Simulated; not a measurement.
**Au(100) / 4.5 Å vacuum / Au(100): how long must the leads be?**

A convergence test of lead length for Au(100) / 4.5 Å vacuum / Au(100).

Main program and level: unnamed code; plane-wave DFT, PBE, PAW files; density and current solved under bias between two reservoirs (Landauer), atoms on ideal sites.

## Step 1: The structure

The cell holds 18 atoms: 18 Au. Cell: a = 2.884 Å, b = 2.884 Å, c = 51.126 Å, α = 90.0°, β = 90.0°, γ = 90.0°. It derives from Au. Regions: left lead, 9 atoms (9 Au); right lead, 9 atoms (9 Au). Vacuum lies along c.

## Step 2: Leads of 16.3 Å

The density is solved on a 7×7 mesh with one point along the slab's normal, since vacuum closes the cell; the transmission takes a finer 14×14 mesh, because tunnelling weighs small parts of the zone. The current is taken at 300 K, and the energy step of 0.036 eV resolves that Fermi function; the density is filled with the wider smearing of 0.1 eV, which the coarser mesh needs. The outer part of each lead acts as a reservoir. Here each lead spans 16.3 Å between its outer planes; longer leads screen the junction better and cost more bands and plane waves.

The input, input.yaml:

```yaml
crystal:
  lattice:
    - [2.8837582304, 0.0, 0.0]
    - [0.0, 2.8837582304, 0.0]
    - [0.0, 0.0, 51.126]
  atoms:
    - { symbol: Au, position: [0.0, 0.0, 0.1369166373] }
    - { symbol: Au, position: [0.5, 0.5, 0.1768009428] }
    - { symbol: Au, position: [0.0, 0.0, 0.2166852482] }
    - { symbol: Au, position: [0.5, 0.5, 0.2565695537] }
    - { symbol: Au, position: [0.0, 0.0, 0.2964538591] }
    - { symbol: Au, position: [0.5, 0.5, 0.3363381645] }
    - { symbol: Au, position: [0.0, 0.0, 0.37622247] }
    - { symbol: Au, position: [0.5, 0.5, 0.4161067754] }
    - { symbol: Au, position: [0.0, 0.0, 0.4559910809] }
    - { symbol: Au, position: [0.0, 0.0, 0.5440089191] }
    - { symbol: Au, position: [0.5, 0.5, 0.5838932246] }
    - { symbol: Au, position: [0.0, 0.0, 0.62377753] }
    - { symbol: Au, position: [0.5, 0.5, 0.6636618355] }
    - { symbol: Au, position: [0.0, 0.0, 0.7035461409] }
    - { symbol: Au, position: [0.5, 0.5, 0.7434304463] }
    - { symbol: Au, position: [0.0, 0.0, 0.7833147518] }
    - { symbol: Au, position: [0.5, 0.5, 0.8231990572] }
    - { symbol: Au, position: [0.0, 0.0, 0.8630833627] }
kpoints:
  mp_grid: { grid: [7, 7, 1] }
hamiltonian:
  xc: pbe
scf:
  occupations: { method: fermi_dirac, width: 0.1 }
  max_iter: 80
output:
  current_voltage:
    leads: [[3, 5], [12, 14]]
    bias: [0.5]
    kmesh: [14, 14]
    de: 0.036
    electrode_ends: [8, 9]
  write_potential: true
  write_density: true
  volumetric_format: npy
```

Started as:

```console
dft run input.yaml --threads 4 --pin off --max-ram 15360MiB --backend cpu --events-out ev --progress --plain --runs-dir out
```

Numbers of over 12 decimals in the logs are rounded to 6 here.

Log:

```text
Engine: dft, aarch64-unknown-linux-gnu
Pseudopotentials: kind: paw
Pseudopotential: Au, paw, valence charge 19, recommended cutoff 420 eV (normal), Au.paw
Functional definition: PBE
  parameter kappa = 0.804
  parameter beta = 0.066725
  exchange = pbe_x(kappa = kappa, mu = beta*pi^2/3)
  correlation = pbe_c(beta = beta)
Crystal: 18 atoms, lattice volume = 425.167 Å³
Basis set: ecut = 420 eV, 8263 PW (Γ)
Bands: 206, of which v1, the nominal top of the filled ones, is band 171 counted from 1 (170 counted from 0)
Symmetry: 16 space group operations
Space group: P4/mmm (ITA 123), of the structure as read, at distance tolerance 7.5e-5 Å
k-points: 10 of 49
Non-local potential: Au, projectors of the file, l = 0: 3, l = 1: 2, l = 2: 2, l = 3: 1
PAW form: soft (Blöchl's): semilocal exchange-correlation on the pseudo side does not see the compensation charge
PAW one-centre angular grid: Au, 590 points (default); XC on 64 Gauss nodes
Initial density: superposition of atomic densities (neutral atoms: chi_scale 0, normalization atom), corrected by the library's trained network
Initial wavefunctions: pseudopotential atomic-orbital guess
Functional: x = pbe(κ = 0.804, μ = 0.219515), c = pbe(β = 0.066725)
SCF iter   1: F=—  HF=-236686.187319 eV  |F-HF|=—  |Δ(HF+E_count)|=         —  Δρ=4.62e-3  dr2=4.06e0  ethr=1.77e-3  ⟨swp⟩=6.2  Hψ=7735  notcnv=0  defer=135
preconditioner: auto → LDOS  [metal: Δε(μ)=0.138 eV  Ē_g=9.897 eV  σ=0.100 eV  W_gap=0.33  n_scr=142 (ndim 8)  ℏωp=25.3 eV  f_vac=0.251  D(μ)=4.16/eV (n_scr^D=20)  β→1.0]
SCF iter   2: F=—  HF=-236686.072456 eV  |F-HF|=—  |Δ(HF+E_count)|=   1.15e-1  Δρ=2.20e-3  dr2=2.32e-1  ethr=1.19e-3  ⟨swp⟩=1.8  Hψ=2416  notcnv=0  defer=174
SCF iter   3: F=—  HF=-236686.060330 eV  |F-HF|=—  |Δ(HF+E_count)|=   1.21e-2  Δρ=4.67e-4  dr2=2.25e-3  ethr=6.77e-5  ⟨swp⟩=1.8  Hψ=1956  notcnv=0  defer=180
SCF iter   4: F=—  HF=-236686.060940 eV  |F-HF|=—  |Δ(HF+E_count)|=   6.10e-4  Δρ=1.75e-4  dr2=4.78e-4  ethr=6.58e-7  ⟨swp⟩=3.6  Hψ=4485  notcnv=0  defer=178
SCF iter   5: F=—  HF=-236686.060878 eV  |F-HF|=—  |Δ(HF+E_count)|=   6.22e-5  Δρ=7.82e-5  dr2=4.31e-5  ethr=1.40e-7  ⟨swp⟩=2.0  Hψ=2895  notcnv=0  defer=178
SCF iter   6: F=—  HF=-236686.060369 eV  |F-HF|=—  |Δ(HF+E_count)|=   5.09e-4  Δρ=2.22e-5  dr2=4.91e-6  ethr=1.26e-8  ⟨swp⟩=2.3  Hψ=3153  notcnv=0  defer=177
SCF iter   7: F=—  HF=-236686.060369 eV  |F-HF|=—  |Δ(HF+E_count)|=   7.07e-8  Δρ=6.95e-6  dr2=2.72e-7  ethr=1.43e-9  ⟨swp⟩=2.8  Hψ=3107  notcnv=0  defer=177
SCF iter   8: F=-236686.060369 eV  HF=-236686.060369 eV  |F-HF|=2.63e-8  |Δ(HF+E_count)|=   2.15e-8  Δρ=2.49e-6  dr2=5.01e-8  ethr=2.92e-11  ⟨swp⟩=13.8  Hψ=9320  notcnv=0
SCF 1 converged in 8 iterations: F = -236686.060369 eV  dr2 = 5.01e-8
  greatest PAW one-centre occupation: 1.000 electrons in one spin orbital (limit 2), on the Au atom at site 15 (counted from 0), in its partial waves of l = 0
bias +0 V, iteration  1: dr2 9.30e-2 eV, mean Fermi level 13.4212 eV
bias +0 V, iteration  2: dr2 1.26e-2 eV, mean Fermi level 13.4140 eV
bias +0 V, iteration  3: dr2 2.92e-4 eV, mean Fermi level 13.4184 eV
bias +0 V, iteration  4: dr2 6.03e-6 eV, mean Fermi level 13.4185 eV
bias +0 V, iteration  5: dr2 8.37e-7 eV, mean Fermi level 13.4188 eV
bias +0 V, iteration  6: dr2 1.80e-7 eV, mean Fermi level 13.4189 eV
bias +0 V, iteration  7: dr2 6.05e-9 eV, mean Fermi level 13.4189 eV
bias +0.5 V, iteration  1: dr2 1.77e1 eV, mean Fermi level 13.4071 eV
bias +0.5 V, iteration  2: dr2 2.03e0 eV, mean Fermi level 13.4151 eV
bias +0.5 V, iteration  3: dr2 6.97e-2 eV, mean Fermi level 13.4181 eV
bias +0.5 V, iteration  4: dr2 1.24e-3 eV, mean Fermi level 13.4175 eV
bias +0.5 V, iteration  5: dr2 3.08e-5 eV, mean Fermi level 13.4170 eV
bias +0.5 V, iteration  6: dr2 4.78e-6 eV, mean Fermi level 13.4171 eV
bias +0.5 V, iteration  7: dr2 1.89e-6 eV, mean Fermi level 13.4170 eV
bias +0.5 V, iteration  8: dr2 8.62e-8 eV, mean Fermi level 13.4170 eV
transmission: 107 of 1044 steps passed
transmission: 215 of 1044 steps passed
[...]
transmission: 1044 of 1044 steps passed
WARN: The output density's exchange-correlation potential varies sharply where the density is thin. Do not read a vacuum level from v_tot or v_xc, or from such a field of the output density. On a cell that repeats whose density bears no net charge and no dipole along the vacuum's axis use v_es (v_loc + v_h of the components); under efield.dipole_correction with no amplitude use v_es + v_field, which holds any externa [...]
SCF converged after 8 iterations
Free energy (F): -236686.060369 eV
Harris-Foulkes:  -236686.060369 eV  (|F-HF|=2.63e-8)
Internal energy: -236685.918483 eV  (E = F + TS)
E sigma→0 (E₀):  -236685.989426 eV
Entropy (-TS):   -0.141886 eV (-7.883 meV/atom)
Fermi energy:    13.413226 eV
--- Per-component energies (eV) ---
  E_band       = -6135.895148
  E_kinetic    = 10891.468684
  E_local      = -531644.529084  (includes V_loc(G=0)·N_el)
  E_nonlocal   = 1338.206315
  E_hartree    = 262371.551581
  E_xc         = -4103.538920
  E_vxc        = -4953.156737  (∫ρ·V_xc dr)
  E_paw        = -174722.952955  (= ΣΔE_a)
  E_vpaw       = -6511.051523  (= ΣTr[D̂ρ^β])
  E_aug_tail   = 0.026680  (compensation charges beyond the density's cutoff)
  E_ewald      = 199183.849215
  E_smearing   = -0.141886  (= −TS)
  E_closure    = 0.000000  (closes the sum)
  Σ components = -236686.060369   (vs F -236686.060369, Δ=0.00e0)
--- Band table (eV; the first three rows and the last of 10) ---
  k-point 0: bands = [... 167 lower, 11.6335, 11.6345, 11.6345, 11.6357, 11.6359, 11.7653, 11.7653, 11.7667, ... 31 higher]
  k-point 1: bands = [... 167 lower, 11.5511, 11.5522, 11.6228, 11.7274, 11.7281, 11.7290, 11.7304, 12.4194, ... 31 higher]
  k-point 2: bands = [... 167 lower, 11.5918, 11.6095, 11.6110, 11.6362, 11.6376, 12.5458, 12.6875, 13.8623, ... 31 higher]
  k-point 9: bands = [... 167 lower, 15.3333, 15.6519, 15.6582, 16.1604, 16.2007, 16.5152, 16.5360, 16.8540, ... 31 higher]
--- Current–voltage curve ---
  leads      : [3, 5] from 7.00 to 23.31 and [12, 14] from 27.81 to 44.13 Å, reservoirs outside 17.31 and 33.81
  electrodes : end at 23.31 and 27.81 Å
  density    : 224 bands, filled at a thermal energy of 1.000e-1 eV; current at 300 K
  bias (V)   current (A)   every other point   every other energy   edges, levels   drop (V)   electrons moved   misfit (meV)   iterations
        +0      0.0000e0            0.0000e0             0.0000e0        0.0000e0     +0.000            0.00e0         1362.3   7
      +0.5     3.4369e-6           3.4821e-6            3.4373e-6      6.0513e-12     +0.459           9.77e-3         1378.0   8
  At 0 V the conductance is 6.8750e-6 S, 8.2671e13 S/m².
```

Elapsed: 2.8 min, on 4 threads of Arm Neoverse V2, shared host; peak memory 2.8 GiB; 9.7 min of CPU time.

In the SCF lines HF is the Harris–Foulkes energy and dr2 the Hartree energy of the density residual, in eV; the loop may stop once dr2 is under the threshold and the program's other checks hold. Hψ counts applications of the Hamiltonian.

The run finished; it serves as a test, and its numbers are not taken as the result.

## Step 3: Leads of 22.4 Å

Here each lead spans 22.4 Å between its outer planes; longer leads screen the junction better and cost more bands and plane waves.

System of this step: Au(100) / 4.5 Å vacuum / Au(100). The cell holds 24 atoms: 24 Au. Cell: a = 2.884 Å, b = 2.884 Å, c = 63.361 Å, α = 90.0°, β = 90.0°, γ = 90.0°. It derives from Au. Regions: left lead, 12 atoms (12 Au); right lead, 12 atoms (12 Au). Vacuum lies along c.

The input, input.yaml:

```yaml
crystal:
  lattice:
    - [2.8837582304, 0.0, 0.0]
    - [0.0, 2.8837582304, 0.0]
    - [0.0, 0.0, 63.36075]
  atoms:
    - { symbol: Au, position: [0.0, 0.0, 0.1104784902] }
    - { symbol: Au, position: [0.5, 0.5, 0.142661269] }
    - { symbol: Au, position: [0.0, 0.0, 0.1748440478] }
    - { symbol: Au, position: [0.5, 0.5, 0.2070268265] }
    - { symbol: Au, position: [0.0, 0.0, 0.2392096053] }
    - { symbol: Au, position: [0.5, 0.5, 0.2713923841] }
    - { symbol: Au, position: [0.0, 0.0, 0.3035751629] }
    - { symbol: Au, position: [0.5, 0.5, 0.3357579416] }
    - { symbol: Au, position: [0.0, 0.0, 0.3679407204] }
    - { symbol: Au, position: [0.5, 0.5, 0.4001234992] }
    - { symbol: Au, position: [0.0, 0.0, 0.4323062779] }
    - { symbol: Au, position: [0.5, 0.5, 0.4644890567] }
    - { symbol: Au, position: [0.5, 0.5, 0.5355109433] }
    - { symbol: Au, position: [0.0, 0.0, 0.5676937221] }
    - { symbol: Au, position: [0.5, 0.5, 0.5998765008] }
    - { symbol: Au, position: [0.0, 0.0, 0.6320592796] }
    - { symbol: Au, position: [0.5, 0.5, 0.6642420584] }
    - { symbol: Au, position: [0.0, 0.0, 0.6964248371] }
    - { symbol: Au, position: [0.5, 0.5, 0.7286076159] }
    - { symbol: Au, position: [0.0, 0.0, 0.7607903947] }
    - { symbol: Au, position: [0.5, 0.5, 0.7929731735] }
    - { symbol: Au, position: [0.0, 0.0, 0.8251559522] }
    - { symbol: Au, position: [0.5, 0.5, 0.857338731] }
    - { symbol: Au, position: [0.0, 0.0, 0.8895215098] }
kpoints:
  mp_grid: { grid: [7, 7, 1] }
hamiltonian:
  xc: pbe
scf:
  occupations: { method: fermi_dirac, width: 0.1 }
  max_iter: 80
output:
  current_voltage:
    leads: [[5, 7], [17, 19]]
    bias: [0.5]
    kmesh: [14, 14]
    de: 0.036
    electrode_ends: [11, 12]
  write_potential: true
  write_density: true
  volumetric_format: npy
```

Log:

```text
[...]
Crystal: 24 atoms, lattice volume = 526.912 Å³
Basis set: ecut = 420 eV, 10247 PW (Γ)
Bands: 274, of which v1, the nominal top of the filled ones, is band 228 counted from 1 (227 counted from 0)
Symmetry: 16 space group operations
[...]
k-points: 10 of 49
[...]
SCF iter   1: F=—  HF=-315582.133340 eV  |F-HF|=—  |Δ(HF+E_count)|=         —  Δρ=4.52e-3  dr2=7.15e0  ethr=1.77e-3  ⟨swp⟩=5.8  Hψ=9989  notcnv=0  defer=200
[...]
SCF iter   8: F=-315581.970690 eV  HF=-315581.970690 eV  |F-HF|=9.31e-9  |Δ(HF+E_count)|=   4.22e-8  Δρ=1.42e-6  dr2=2.25e-8  ethr=2.19e-11  ⟨swp⟩=13.6  Hψ=12132  notcnv=0
SCF 1 converged in 8 iterations: F = -315581.970690 eV  dr2 = 2.25e-8
[...]
bias +0 V, iteration  1: dr2 1.46e-1 eV, mean Fermi level 14.8209 eV
bias +0 V, iteration  2: dr2 6.53e-3 eV, mean Fermi level 14.8178 eV
bias +0 V, iteration  3: dr2 8.65e-4 eV, mean Fermi level 14.8196 eV
bias +0 V, iteration  4: dr2 5.52e-5 eV, mean Fermi level 14.8200 eV
bias +0 V, iteration  5: dr2 5.42e-6 eV, mean Fermi level 14.8200 eV
bias +0 V, iteration  6: dr2 2.76e-7 eV, mean Fermi level 14.8201 eV
bias +0 V, iteration  7: dr2 1.97e-8 eV, mean Fermi level 14.8201 eV
bias +0.5 V, iteration  1: dr2 3.54e1 eV, mean Fermi level 14.8336 eV
bias +0.5 V, iteration  2: dr2 8.02e0 eV, mean Fermi level 14.8218 eV
bias +0.5 V, iteration  3: dr2 8.13e-3 eV, mean Fermi level 14.8216 eV
bias +0.5 V, iteration  4: dr2 1.98e-3 eV, mean Fermi level 14.8204 eV
bias +0.5 V, iteration  5: dr2 3.03e-5 eV, mean Fermi level 14.8204 eV
bias +0.5 V, iteration  6: dr2 3.81e-6 eV, mean Fermi level 14.8204 eV
bias +0.5 V, iteration  7: dr2 1.12e-7 eV, mean Fermi level 14.8204 eV
bias +0.5 V, iteration  8: dr2 1.73e-8 eV, mean Fermi level 14.8204 eV
transmission: 123 of 1224 steps passed
transmission: 250 of 1224 steps passed
[...]
transmission: 1332 of 1332 steps passed
[...]
SCF converged after 8 iterations
Free energy (F): -315581.970690 eV
[...]
Internal energy: -315581.769048 eV  (E = F + TS)
E sigma→0 (E₀):  -315581.869869 eV
Entropy (-TS):   -0.201641 eV (-8.402 meV/atom)
Fermi energy:    14.803402 eV
[...]
--- Band table (eV; the first three rows and the last of 10) ---
  k-point 0: bands = [... 224 lower, 13.0605, 13.0607, 13.1119, 13.1119, 13.1138, 13.1138, 13.1824, 13.1824, ... 42 higher]
  k-point 1: bands = [... 224 lower, 13.0051, 13.0055, 13.0118, 13.1299, 13.1489, 13.1495, 13.1522, 13.1536, ... 42 higher]
  k-point 2: bands = [... 224 lower, 13.0436, 13.0446, 13.0505, 13.0522, 13.2961, 13.3883, 14.1915, 14.3072, ... 42 higher]
  k-point 9: bands = [... 224 lower, 16.9383, 16.9413, 17.4779, 17.5072, 17.5075, 17.5177, 18.0328, 18.0648, ... 42 higher]
--- Current–voltage curve ---
[...]
electrodes : end at 29.43 and 33.93 Å
  density    : 286 bands, filled at a thermal energy of 1.000e-1 eV; current at 300 K
[...]
At 0 V the conductance is 6.9361e-6 S, 8.3406e13 S/m².
```

Run time: 4.3 min. Hardware: 4 threads; peak memory 4.1 GiB; 15 min of CPU time.

Numbers from this step:

```
free energy                               : -315581.9707 eV
energy at zero smearing                   : -315581.8699 eV
Fermi energy                              : 14.80 eV
conductance at 0 V                        : 8.34e13 S/m²
conductance at 0 V per cell               : 0.08952 G₀
current at 0.5 V                          : 3.46e-6 A
voltage drop at 0.5 V                     : 0.4621 V
cell area                                 : 8.316 Å²
I/V at the lowest positive bias, per cell : 0.08943 G₀
```

Cell area 8.316 Å². Table of current through one cell, I by bias:

```tsv
bias (V)	current through one cell, I (μA)
0.000	0
0.500	3.46
```

Curves for up to five of the biases; the window between the two Fermi levels is ±V/2. Transmission per spin, zone mean against energy, zero at the mean Fermi level; read off at these points:

```tsv
energy (eV)	0 V	0.5 V
-0.540	-	0.0739
-0.504	-	0.0748
-0.468	-	0.0758
-0.432	-	0.0775
-0.396	-	0.0771
-0.360	-	0.0783
-0.324	-	0.0793
-0.288	0.0801	0.0803
-0.252	0.0812	0.0814
-0.216	0.0823	0.0826
-0.180	0.0834	0.0841
-0.144	0.0846	0.0844
-0.108	0.0858	0.0854
-0.072	0.0870	0.0869
-0.036	0.0882	0.0884
0.000	0.0895	0.0903
0.036	0.0908	0.0895
0.072	0.0922	0.0917
0.108	0.0936	0.0932
0.144	0.0951	0.0946
0.180	0.0968	0.0961
0.216	0.0980	0.0976
0.252	0.0962	0.0991
0.288	0.0999	0.101
0.324	-	0.102
0.360	-	0.104
0.396	-	0.106
0.432	-	0.108
0.468	-	0.114
0.504	-	0.110
0.540	-	0.112
```

Table of open channels of the leads at 0 V, zone mean by energy, zero at the Fermi level:

```tsv
energy (eV)	channels left	channels right
-0.288	0.883	0.883
-0.252	0.862	0.862
-0.216	0.862	0.862
-0.180	0.883	0.883
-0.144	0.903	0.903
-0.108	0.903	0.903
-0.072	0.903	0.903
-0.036	0.903	0.903
0.000	0.944	0.944
0.036	0.944	0.944
0.072	0.944	0.944
0.108	0.944	0.944
0.144	0.944	0.944
0.180	0.944	0.944
0.216	0.964	0.964
0.252	0.985	0.985
0.288	0.985	0.985
```

Hartree potential energy less that at 0 V, planar mean, 0.5 V against z:

z (Å), Hartree potential energy less that at 0 V, planar mean, 0.5 V (eV) and a bar from the least value:
```
      0.0     -0.004 ###############
      2.5      0.110 ######################
      5.0      0.221 ############################
      7.5      0.249 ##############################
     10.0      0.248 ##############################
     12.5      0.245 ##############################
     15.0      0.241 ##############################
     17.5      0.235 #############################
     20.0      0.233 #############################
     22.5      0.230 #############################
     25.0      0.231 #############################
     27.5      0.227 #############################
     30.0      0.225 #############################
     32.5     -0.156 #####
     35.0     -0.221 ##
     37.5     -0.231 #
     40.0     -0.231 #
     42.5     -0.231 #
     45.0     -0.231 #
     47.5     -0.237 #
     50.0     -0.243 
     52.5     -0.246 
     55.0     -0.245 
     57.5     -0.245 
     60.0     -0.157 #####
     62.5     -0.043 ############
```

The biased cycles converged, and the potential of a lead differs from one period to the next by at most 195 meV, more than the few hundredths of an eV wanted.

[end of part 1 of 2]

[Logs are printed without paths, hosts, clocks, repeated set-up lines and the standing remarks that a program may print on its own settings, such as how far it seeks lower states.]

[Hosts, paths, dates, database ids (printed as entryN), source tags and the programs' standing remarks are cut or masked in the printed files.]
